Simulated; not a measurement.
# Sr3SnO (model cell, started as antiperovskite): vibrational entropy S against temperature, fitted and tested on a withheld row

System: Sr3SnO (model cell, started as antiperovskite), 1 Sn, 1 O and 3 Sr in the cell, space group Pm-3m. Cell as run: a = 5.092, b = 5.092, c = 5.092 Å, angles 90.0, 90.0, 90.0°, 5 atoms. From the study “Sr3SnO (model cell, started as antiperovskite): phonons and vibrational spectra”.

Method: DFT PBEsol, scalar-relativistic, plane waves, PAW; PAW set soft_1. Settings shared by all rows: cutoff 420 eV, 8×8×8 k-mesh, 2×2×2 q-mesh, Methfessel-Paxton occupations, smearing width 0.2 eV, PAW set soft 1. Spin-orbit coupling is left out, which can matter for the heavy elements here. The starting cell was built on a prototype and not taken from a measurement, so the phase need not exist. These are harmonic frequencies at zero temperature: anharmonic shifts, linewidths and thermal expansion are left out.

Harmonic thermodynamic functions per atom, from the density of states. Interpolated from a 2×2×2 q mesh.

Results; the value marked ? is withheld:

```tsv
temperature (K)	vibrational entropy S (J/mol-atom/K)
0	0.00
50	6.00
100	15.99
200	30.18
300	39.58
400	46.50
500	51.94
600	?
700	60.22
800	63.53
900	66.44
1000	69.06
```

**Question.** Choose a law, fit it, and give the withheld vibrational entropy S (temperature = 600 K).

**Law.** At high temperature the harmonic entropy is S = 3R [ln(T/θ₀) + 1] + b/T², with kθ₀ the geometric mean of ħω, so S − 3R ln T is a straight line in 1/T² (3R = 24.943 J/(mol K), T in K). Only rows from 300 K up are used. In symbols, S − 3R ln T = c0 + c1 (10⁴/T²), with vibrational entropy S in J/mol-atom/K.

**Fit.** Least squares on 7 rows: the means are 0.0388556 for 10⁴/T² and -103.083 for S − 3R ln T; the sums about the means are Sxx = 0.00819644 and Sxy = 0.0449107. So c1 = Sxy/Sxx = 5.4793 and c0 = -103.083 − c1 × 0.0388556 = -103.296.

```tsv
temperature (K)	10⁴/T²	S − 3R ln T	computed	fit	computed − fit
300	0.11111	-102.6917	39.58	39.585	-0.005
400	0.0625	-102.9475	46.50	46.494	0.006
500	0.04	-103.0735	51.94	51.937	0.003
700	0.020408	-103.1862	60.22	60.222	-0.002
800	0.015625	-103.2069	63.53	63.527	0.003
900	0.012346	-103.2349	66.44	66.447	-0.007
1000	0.01	-103.2429	69.06	69.062	-0.002
```

The intercept is 3R (1 − ln θ₀), so θ₀ = exp(1 − c0/3R) = 171 K, or 119 cm⁻¹.

**Prediction.** At temperature = 600 K, 10⁴/T² = 0.027778, the fit gives S − 3R ln T = -103.1438, so the law predicts 56.417 J/mol-atom/K. The computed value is 56.42 J/mol-atom/K, within one unit of its last digit of the prediction. The row lies between fitted rows, so this is an interpolation.

Measured cost: 5.1 min on 4 threads of Arm Neoverse V1, shared host (DFPT phonons, PBEsol, Sr3SnO, 5 atoms, k-mesh 8×8×8, cutoff 420 eV, q-mesh 2×2×2).

[Logs are printed without paths, hosts, clocks, repeated set-up lines and the standing remarks that a program may print on its own settings, such as how far it seeks lower states.]

[Hosts, paths, dates, database ids (printed as entryN), source tags and the programs' standing remarks are cut or masked in the printed files.]
